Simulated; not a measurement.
Records of electronic-structure calculations.

```cif
data_znga2s3br2
_symmetry_space_group_name_H-M 'P 1'
_symmetry_Int_Tables_number 1
_cell_length_a 3.6447
_cell_length_b 3.6447
_cell_length_c 30.7104
_cell_angle_alpha 90.000
_cell_angle_beta 90.000
_cell_angle_gamma 120.000
_cell_volume 353.30
loop_
_atom_site_label
_atom_site_type_symbol
_atom_site_fract_x
_atom_site_fract_y
_atom_site_fract_z
_atom_site_occupancy
Br1 Br 0.66667 0.33333 0.29306 1
Zn2 Zn 0.00000 0.00000 0.34284 1
Br3 Br 0.33333 0.66667 0.39258 1
S4 S 0.33333 0.66667 0.51476 1
Ga5 Ga 0.66667 0.33333 0.54859 1
S6 S 0.66667 0.33333 0.62036 1
Ga7 Ga 0.00000 0.00000 0.67007 1
S8 S 0.33333 0.66667 0.70694 1
_calc_subject 'Stack of 1T-ZnBr2 under alpha-Ga2S3 ferroelectric layer, shifted by a third of the diagonal in a perpendicular field'
_calc_method 'plane-wave DFT, PBE-D3(BJ), built-in PAW (and 1 further level or step)'
_calc_program 'unnamed code'
_calc_settings_of_one_run 'cutoff 420 eV, 18×18×1 k-mesh, smearing width 0.02585 eV, 2 layers, PAW set soft 2'
_calc_cost '4 runs, 5.1 min in all on 4 threads of Arm Neoverse V1, shared host (the runs of this entry)'
_calc_notes 'The program’s warnings: xc potential rough in thin density. Semilocal functionals give gaps that are too small, and excitons are not included. Spin-orbit coupling is left out.'
_calc_gap_without_field '1.65 eV'
_calc_ionisation_energy_upper_face '6.87 eV'
_calc_electron_affinity_upper_face '5.22 eV'
_calc_step_between_the_vacuum_levels '1.42 eV'
_calc_equivalent_conductor_thickness_atoms_held '12.2 Å'
```

[Logs are printed without paths, hosts, clocks, repeated set-up lines and the standing remarks that a program may print on its own settings, such as how far it seeks lower states.]

[Hosts, paths, dates, database ids (printed as entryN), source tags and the programs' standing remarks are cut or masked in the printed files.]

[Maps of the electrostatic potential energy from the program leave out the sawtooth potential of an applied field or a dipole correction, so their vacuum need not be flat; planar profiles and work functions include it.]
